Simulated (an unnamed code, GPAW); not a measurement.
# Ballistic transport through an Ir chain with a Sn atom bridging one bond, from relaxation to T(E)

Aim: the conductance of an Ir chain with a Sn atom bridging one bond after relaxation, and whether geometry, basis or functional moves it most.

Method: unnamed-code plane waves; relaxation of the junction with the lead ends held; PAW set soft_1, in the first sound run; inputs show where later runs differ, in GPAW 26.7.0 and the unnamed code.

Most raw output is cut from this account.

### 1. The starting structure

The cell holds 17 atoms: 16 Ir and 1 Sn. Cell: a = 9.000 Å, b = 9.000 Å, c = 37.000 Å, α = 90.0°, β = 90.0°, γ = 90.0°. Regions: left lead, 8 atoms (8 Ir); channel, 1 atom (1 Sn); right lead, 8 atoms (8 Ir). Vacuum lies along a and b. The structure is stacked along c, and the current runs across the ab planes.

### 2. Relaxing the atoms

Transmission follows bond lengths closely, so the atoms between the held lead ends are relaxed first, from a slightly shaken start that lets symmetry break.

input.yaml reads:

```yaml
crystal:
  lattice:
    - [9.0, 0.0, 0.0]
    - [0.0, 9.0, 0.0]
    - [0.0, 0.0, 37.0]
  atoms:
    - { symbol: Ir, position: [0.5, 0.5, 0.0310810811] }
    - { symbol: Ir, position: [0.5, 0.5, 0.0932432432] }
    - { symbol: Ir, position: [0.5, 0.5, 0.1554054054] }
    - { symbol: Ir, position: [0.5, 0.5, 0.2175675676] }
    - { symbol: Ir, position: [0.5, 0.5, 0.2797297297] }
    - { symbol: Ir, position: [0.5, 0.5, 0.3418918919] }
    - { symbol: Ir, position: [0.5036708748, 0.5011281043, 0.4036162393] }
    - { symbol: Ir, position: [0.4957991938, 0.4936845958, 0.4662313283] }
    - { symbol: Sn, position: [0.7382968437, 0.4970928135, 0.4998200247] }
    - { symbol: Ir, position: [0.4998271799, 0.4924107239, 0.5345339026] }
    - { symbol: Ir, position: [0.493243848, 0.506198747, 0.596424785] }
    - { symbol: Ir, position: [0.5, 0.5, 0.6581081081] }
    - { symbol: Ir, position: [0.5, 0.5, 0.7202702703] }
    - { symbol: Ir, position: [0.5, 0.5, 0.7824324324] }
    - { symbol: Ir, position: [0.5, 0.5, 0.8445945946] }
    - { symbol: Ir, position: [0.5, 0.5, 0.9067567568] }
    - { symbol: Ir, position: [0.5, 0.5, 0.9689189189] }
kpoints:
  mp_grid: { grid: [1, 1, 2] }
hamiltonian:
  xc: pbe
  pseudopotentials: { kind: paw, paw: { folder: soft_1 } }
scf:
  occupations: { method: fermi_dirac, width: 0.1 }
relax:
  f_tol: 0.03
  max_steps: 80
  constraints: [{ sites: [0, 1, 2, 3, 4, 5, 11, 12, 13, 14, 15, 16] }]
```

Run with:

```bash
$ dft run input.yaml --threads 4 --pin off --max-ram 8192MiB --backend cpu --events-out ev --progress --plain --runs-dir out
```

Wall time 3.9 min (4 threads of AMD EPYC 9R14 (Zen 4), shared host); peak memory 4.6 GiB; 15 min of CPU time.

The steps of the relaxation (22 of 26):

```tsv
step	energy less that of the first step (eV)	largest force component (eV/Å)
1	0.0000	1.6684
2	-0.1518	1.2636
3	-0.3712	0.4731
5	-0.5701	0.3963
6	-0.6084	0.3051
7	-0.6307	0.2296
8	-0.6433	0.0879
9	-0.6470	0.0159
11	-0.6475	0.0456
12	-0.6479	0.0635
13	-0.6490	0.1884
14	-0.6500	0.1444
15	-0.6537	0.0505
16	-0.6572	0.1277
18	-0.6624	0.2027
19	-0.6671	0.0445
20	-0.6701	0.0714
21	-0.6716	0.1248
22	-0.6723	0.0723
24	-0.6731	0.0130
25	-0.6733	0.0094
26	-0.6734	0.0051
```

The atoms that moved most (Å):

```tsv
atom	dx	dy	dz	length
Sn9	-0.483	1.680	0.007	1.748
Ir11	0.587	0.470	0.042	0.753
Ir7	0.495	0.517	-0.044	0.717
Ir8	0.117	0.138	-0.045	0.187
Ir10	0.082	0.149	0.015	0.171
```

Numbers from this step:

```
free energy         : -196954.9050 eV
smearing term TS    : 1.550 eV
symmetry operations : 1
```

The relaxation lowered the energy of the cell by 0.673 eV.

### 3. Plane waves, PBE

A plane-wave run comes first: its basis does not favour the atoms, so it serves as the reference for the orbital bases.

This step: unnamed-code plane waves; Landauer transmission by layers, zero bias; PAW set soft_1 (unnamed code).

input.yaml reads:

```yaml
crystal:
  lattice:
    - [9.0, 0.0, 0.0]
    - [0.0, 9.0, 0.0]
    - [0.0, 0.0, 37.0]
  atoms:
    - { symbol: Ir, position: [0.5, 0.5, 0.0310810811] }
    - { symbol: Ir, position: [0.5, 0.5, 0.0932432432] }
    - { symbol: Ir, position: [0.5, 0.5, 0.1554054054] }
    - { symbol: Ir, position: [0.5, 0.5, 0.2175675676] }
    - { symbol: Ir, position: [0.5, 0.5, 0.2797297297] }
    - { symbol: Ir, position: [0.5, 0.5, 0.3418918919] }
    - { symbol: Ir, position: [0.5586584281, 0.5585540622, 0.402419335] }
    - { symbol: Ir, position: [0.5088349854, 0.5090281893, 0.4650260082] }
    - { symbol: Sn, position: [0.6845746837, 0.6837639384, 0.4999995755] }
    - { symbol: Ir, position: [0.5088859304, 0.5090047813, 0.5349306801] }
    - { symbol: Ir, position: [0.558476607, 0.5583927582, 0.5975728992] }
    - { symbol: Ir, position: [0.5, 0.5, 0.6581081081] }
    - { symbol: Ir, position: [0.5, 0.5, 0.7202702703] }
    - { symbol: Ir, position: [0.5, 0.5, 0.7824324324] }
    - { symbol: Ir, position: [0.5, 0.5, 0.8445945946] }
    - { symbol: Ir, position: [0.5, 0.5, 0.9067567568] }
    - { symbol: Ir, position: [0.5, 0.5, 0.9689189189] }
kpoints:
  mp_grid: { grid: [1, 1, 2] }
hamiltonian:
  xc: pbe
  pseudopotentials: { kind: paw, paw: { folder: soft_1 } }
scf:
  occupations: { method: fermi_dirac, width: 0.1 }
output:
  transmission:
    leads: [[0, 1]]
    e_range: [-2, 2]
    de: 0.025
    kmesh: [1, 1]
    reduced_basis: true
  write_potential: true
  write_density: true
  volumetric_format: npy
  elf: true
```

Wall time 1.8 min (4 threads); peak memory 4.8 GiB.

Numbers from this step:

```
lead level                                              : 0 eV from the Fermi level
transmission at the Fermi level (one spin)              : 3.279
open channels of the lead at the Fermi level (one spin) : 6
step of the potential along the lead                    : 11.8 meV
offset of the lead                                      : 0 Å
filling of the lead less its bulk value, in size        : 5.8 meV
conductance                                             : 3.191 G₀
```

One spin. Table of transmission, zone mean by energy, zero at the Fermi level:

```tsv
energy (eV)	transmission, zone mean
-2.000	2.25
-1.900	3.15
-1.825	3.33
-1.800	3.31
-1.700	3.08
-1.600	2.81
-1.500	2.66
-1.400	2.73
-1.300	3.23
-1.200	3.62
-1.150	3.68
-1.100	3.51
-1.000	3.42
-0.900	3.94
-0.800	4.21
-0.750	4.24
-0.700	4.23
-0.600	4.06
-0.500	3.78
-0.400	3.56
-0.300	3.42
-0.200	3.38
-0.100	3.36
0.000	3.28
0.100	2.51
0.200	2.16
0.300	2.05
0.400	2.05
0.500	2.05
0.600	2.02
0.700	1.90
0.800	1.68
0.900	1.35
1.000	1.07
1.100	1.13
1.200	1.19
1.300	1.25
1.400	1.34
1.500	1.54
1.600	1.85
1.700	1.12
1.800	0.885
1.900	0.863
2.000	0.857
```

One spin. The open channels, zone mean by energy, zero at the Fermi level:

```tsv
energy (eV)	open channels, zone mean
-2.000	3
-1.800	4
-1.600	4
-1.400	6
-1.200	6
-1.000	6
-0.800	6
-0.600	6
-0.400	6
-0.200	6
0.000	6
0.200	4
0.400	4
0.600	4
0.800	4
1.000	3
1.200	3
1.400	3
1.600	3
1.800	3
2.000	3
```

Crystal 0, spin -, k parallel (0, 0); distinct values, listed up to 1.5 1/Å. The Im kz of the slowest decaying states by energy, zero at the Fermi level:

```tsv
energy (eV)	decay 1 (Å⁻¹)	decay 2 (Å⁻¹)	decay 3 (Å⁻¹)	decay 4 (Å⁻¹)
-2.0000	0.0275	0.549	0.550	1.33
-1.7500	0.416	0.416	1.31	1.31
-1.5000	0.187	0.188	1.28	1.28
-1.2500	1.26	1.26	1.32	1.43
-1.0000	1.23	1.23	1.29	1.40
-0.7500	1.20	1.20	1.26	1.38
-0.5000	1.18	1.18	1.24	1.36
-0.2500	1.15	1.15	1.21	1.33
0.0000	1.12	1.12	1.18	1.31
0.2500	0.281	1.09	1.09	1.15
0.5000	0.412	0.412	1.06	1.06
0.7500	0.500	0.500	1.03	1.03
1.0000	0.0966	0.566	0.566	1.00
1.2500	0.215	0.620	0.620	0.968
1.5000	0.282	0.664	0.936	0.936
1.7500	0.332	0.702	0.702	0.903
2.0000	0.371	0.734	0.734	0.869
```

Crystal 0, spin -, k parallel (0, 0). The Re kz of states that move upwards by energy, zero at the Fermi level:

```tsv
energy (eV)	channel 1 (Å⁻¹)	channel 2 (Å⁻¹)	channel 3 (Å⁻¹)	channel 4 (Å⁻¹)	channel 5 (Å⁻¹)	channel 6 (Å⁻¹)
-2.0000	-0.681	-0.681	0.707	-	-	-
-1.7500	-0.640	-0.640	0.292	0.728	-	-
-1.5000	-0.601	-0.601	0.415	0.750	-	-
-1.2500	-0.563	-0.562	0.337	0.338	0.511	0.772
-1.0000	-0.525	-0.525	0.527	0.527	0.592	0.795
-0.7500	-0.488	-0.488	0.662	0.681	0.681	0.822
-0.5000	-0.452	-0.452	0.722	0.827	0.827	0.855
-0.2500	-0.416	-0.416	0.770	0.897	0.983	0.984
0.0000	-0.380	-0.380	0.807	0.951	1.21	1.21
0.2500	-0.344	-0.344	0.835	1.02	-	-
0.5000	-0.308	-0.308	0.860	1.09	-	-
0.7500	-0.271	-0.271	0.882	1.19	-	-
1.0000	-0.233	-0.233	0.902	-	-	-
1.2500	-0.194	-0.194	0.922	-	-	-
1.5000	-0.153	-0.153	0.941	-	-	-
1.7500	-0.108	-0.108	0.961	-	-	-
2.0000	-0.0507	-0.0503	0.980	-	-	-
```

The electrostatic potential energy of an electron (with the applied field's), less the Fermi level, planar mean oscillates, so the rows of the table below give means over windows of 2.22 Å about each position, cut where the curve ends. Its first 14 maxima inside the range that stand out by 2 % of the span (Å: eV): 2.4: 5.26, 4.6: 5.27, 7.0: 5.25, 9.2: 5.24, 11.5: 5.18, 13.8: 4.99, 16.0: 4.84, 18.5: 3.41, 21.0: 4.84, 23.2: 5.00, 25.5: 5.18, 27.8: 5.24, 30.0: 5.25, 32.4: 5.27. Its first 14 minima: 1.2: 3.38, 3.4: 3.37, 5.8: 3.37, 8.0: 3.36, 10.4: 3.32, 12.7: 3.25, 14.9: 3.11, 17.5: 2.51, 19.5: 2.51, 22.1: 3.11, 24.3: 3.26, 26.6: 3.32, 29.0: 3.36, 31.2: 3.37.

The electrostatic potential energy of an electron (with the applied field's), less the Fermi level, planar mean by z; means over each step:

```tsv
z (Å)	electrostatic potential energy of an electron (with the applied field's), less the Fermi level, planar mean (eV)
1.11	4.28
3.33	4.28
5.55	4.28
7.77	4.27
9.99	4.24
12.21	4.19
14.43	4.02
16.65	3.65
18.87	2.89
21.09	3.94
23.31	4.08
25.53	4.26
27.75	4.31
29.97	4.33
32.19	4.34
34.41	4.34
36.63	4.01
```

The valence density, planar mean oscillates, so the rows of the table below give means over windows of 2.22 Å about each position, cut where the curve ends. Its first 14 maxima inside the range that stand out by 2 % of the span (Å: e/Å³): 1.2: 0.180, 3.4: 0.180, 5.8: 0.180, 8.0: 0.179, 10.4: 0.181, 12.6: 0.179, 14.9: 0.179, 17.2: 0.188, 18.5: 0.173, 19.8: 0.187, 22.1: 0.179, 24.4: 0.179, 26.6: 0.181, 29.0: 0.179. Its first 14 minima: 2.4: 0.0282, 4.6: 0.0277, 7.0: 0.0280, 9.2: 0.0278, 11.5: 0.0281, 13.8: 0.0291, 16.0: 0.0270, 17.9: 0.105, 19.1: 0.105, 21.0: 0.0270, 23.2: 0.0291, 25.5: 0.0281, 27.8: 0.0278, 30.0: 0.0280.

The valence density, planar mean by z; means over each step:

z (Å), valence density, planar mean (e/Å³) and a bar from the least value:
```
     1.11      0.094 ###
     3.33      0.093 ###
     5.55      0.093 ###
     7.77      0.093 ###
     9.99      0.093 ###
    12.21      0.093 ###
    14.43      0.094 ###
    16.65      0.097 #####
    18.87      0.144 ##############################
    21.09      0.088 
    23.31      0.093 ###
    25.53      0.088 
    27.75      0.088 
    29.97      0.088 
    32.19      0.089 
    34.41      0.089 #
    36.63      0.116 ###############
```

Electrostatic potential energy in the ca plane at fractional y = 0.500, with atoms of Ir within 0.2 Å of it. With pseudopotentials it is smooth inside the atoms' cores, unlike the true potential.

Ten even steps from '0' (-66 eV) to '9' (3 eV), each cell a mean:
```
99999999999999999999999999999999999999999999
99999999999999999999999999999999999999999999
99999999999999999999999999999999999999999999
99999999999999999999999999999999999999999999
99999999999999999999999999999999999999999999
99999999999999999999999999999999999999999999
99999999999999999999999999999999999999999999
99999999999998899999999999999999988999999999
98899999899976568998889999888999755789998999
65578875568852137875347898534788511478755689
20037730026741026851004885100377400377400168
00016610005863247830002784000168632577100047
00026610015887778851003785100378877887200047
42358852247999999975347898534689999998632478
87789987789999999998889999888999999999877899
99999999999999999999999999999999999999999999
99999999999999999999999999999999999999999999
99999999999999999999999999999999999999999999
99999999999999999999999999999999999999999999
99999999999999999999999999999999999999999999
99999999999999999999999999999999999999999999
99999999999999999999999999999999999999999999
99999999999999999999999999999999999999999999
99999999999999999999999999999999999999999999
```
Columns run along c (16.0 Å, from fractional 0.27 to 0.70 of the cell; values clipped at the 3rd and 97th percentile), rows up along a (9.0 Å). Atoms in or near the plane, at fractional coordinates: Ir at (0.28, 0.50), Ir at (0.34, 0.50), Ir at (0.47, 0.51), Ir at (0.53, 0.51), Ir at (0.66, 0.50).

Valence density in the ca plane at fractional y = 0.500, with atoms of Ir within 0.2 Å of it. It is the smooth field of the valence electrons, not physical close to the nuclei.

Values in e/Å³, 13 rows by 16 columns, each cell a mean:
```
0.0 0.0 0.0 0.0 0.0 0.0 0.0 0.0 0.0 0.0 0.0 0.0 0.0 0.0 0.0 0.0
0.0 0.0 0.0 0.0 0.0 0.0 0.0 0.0 0.0 0.0 0.0 0.0 0.0 0.0 0.0 0.0
0.0 0.0 0.0 0.0 0.0 0.0 0.0 0.0 0.0 0.0 0.0 0.0 0.0 0.0 0.0 0.0
0.0 0.0 0.0 0.0 0.1 0.1 0.0 0.1 0.1 0.1 0.1 0.1 0.1 0.0 0.0 0.0
0.3 0.2 0.3 0.3 0.6 1.1 0.2 0.5 0.2 0.3 0.4 0.4 1.2 0.3 0.3 0.2
3.9 1.3 2.9 2.4 1.9 3.7 1.0 4.8 0.9 2.6 3.6 1.1 4.3 0.9 3.9 1.3
7.6 2.5 5.6 4.8 1.0 1.6 1.4 7.6 1.4 4.2 5.7 0.7 1.8 1.0 7.6 2.5
2.2 0.7 1.6 1.3 0.2 0.2 0.3 1.7 0.4 0.9 1.2 0.2 0.2 0.3 2.2 0.7
0.1 0.1 0.1 0.1 0.0 0.0 0.0 0.1 0.1 0.1 0.1 0.0 0.0 0.0 0.1 0.1
0.0 0.0 0.0 0.0 0.0 0.0 0.0 0.0 0.0 0.0 0.0 0.0 0.0 0.0 0.0 0.0
0.0 0.0 0.0 0.0 0.0 0.0 0.0 0.0 0.0 0.0 0.0 0.0 0.0 0.0 0.0 0.0
0.0 0.0 0.0 0.0 0.0 0.0 0.0 0.0 0.0 0.0 0.0 0.0 0.0 0.0 0.0 0.0
0.0 0.0 0.0 0.0 0.0 0.0 0.0 0.0 0.0 0.0 0.0 0.0 0.0 0.0 0.0 0.0
```
Columns run along c (16.0 Å, from fractional 0.27 to 0.70 of the cell), rows up along a (9.0 Å). Atoms in or near the plane, at fractional coordinates: Ir at (0.28, 0.50), Ir at (0.34, 0.50), Ir at (0.47, 0.51), Ir at (0.53, 0.51), Ir at (0.66, 0.50).

ELF in the ca plane at fractional y = 0.500, with atoms of Ir within 0.2 Å of it. It is the smooth field of the valence electrons, not physical close to the nuclei.

Values, 13 rows by 16 columns, each cell a mean:
```
0.00 0.00 0.00 0.00 0.00 0.00 0.00 0.00 0.01 0.01 0.00 0.00 0.01 0.00 0.00 0.00
0.01 0.00 0.01 0.01 0.03 0.03 0.01 0.02 0.05 0.04 0.01 0.01 0.03 0.02 0.01 0.00
0.05 0.03 0.04 0.05 0.10 0.12 0.05 0.09 0.11 0.11 0.07 0.07 0.14 0.07 0.05 0.04
0.17 0.15 0.19 0.20 0.23 0.25 0.19 0.29 0.25 0.28 0.25 0.19 0.27 0.20 0.20 0.17
0.31 0.30 0.33 0.34 0.33 0.39 0.32 0.40 0.36 0.38 0.37 0.30 0.42 0.32 0.33 0.33
0.52 0.39 0.46 0.44 0.43 0.51 0.38 0.54 0.36 0.43 0.49 0.38 0.55 0.37 0.51 0.39
0.53 0.43 0.50 0.48 0.40 0.44 0.40 0.54 0.39 0.48 0.51 0.37 0.46 0.38 0.53 0.43
0.46 0.35 0.40 0.38 0.34 0.34 0.28 0.45 0.30 0.35 0.38 0.31 0.33 0.30 0.47 0.34
0.28 0.26 0.26 0.24 0.17 0.16 0.16 0.26 0.21 0.23 0.22 0.15 0.17 0.18 0.28 0.25
0.14 0.11 0.13 0.12 0.04 0.03 0.05 0.11 0.08 0.10 0.10 0.04 0.03 0.07 0.14 0.11
0.03 0.02 0.03 0.03 0.01 0.00 0.01 0.03 0.02 0.02 0.02 0.01 0.00 0.01 0.04 0.02
0.00 0.00 0.00 0.00 0.00 0.00 0.00 0.00 0.00 0.00 0.00 0.00 0.00 0.00 0.01 0.00
0.00 0.00 0.00 0.00 0.00 0.00 0.00 0.00 0.00 0.00 0.00 0.00 0.00 0.00 0.00 0.00
```
Columns run along c (16.0 Å, from fractional 0.27 to 0.70 of the cell), rows up along a (9.0 Å). Atoms in or near the plane, at fractional coordinates: Ir at (0.28, 0.50), Ir at (0.34, 0.50), Ir at (0.47, 0.51), Ir at (0.53, 0.51), Ir at (0.66, 0.50).

T at the Fermi level is 3.28 of 6 open channels a spin, without spin-orbit coupling, which is large for these atoms.

[end of part 1 of 3]

[Logs are printed without paths, hosts, clocks, repeated set-up lines and the standing remarks that a program may print on its own settings, such as how far it seeks lower states.]

[Hosts, paths, dates, database ids (printed as entryN), source tags and the programs' standing remarks are cut or masked in the printed files.]
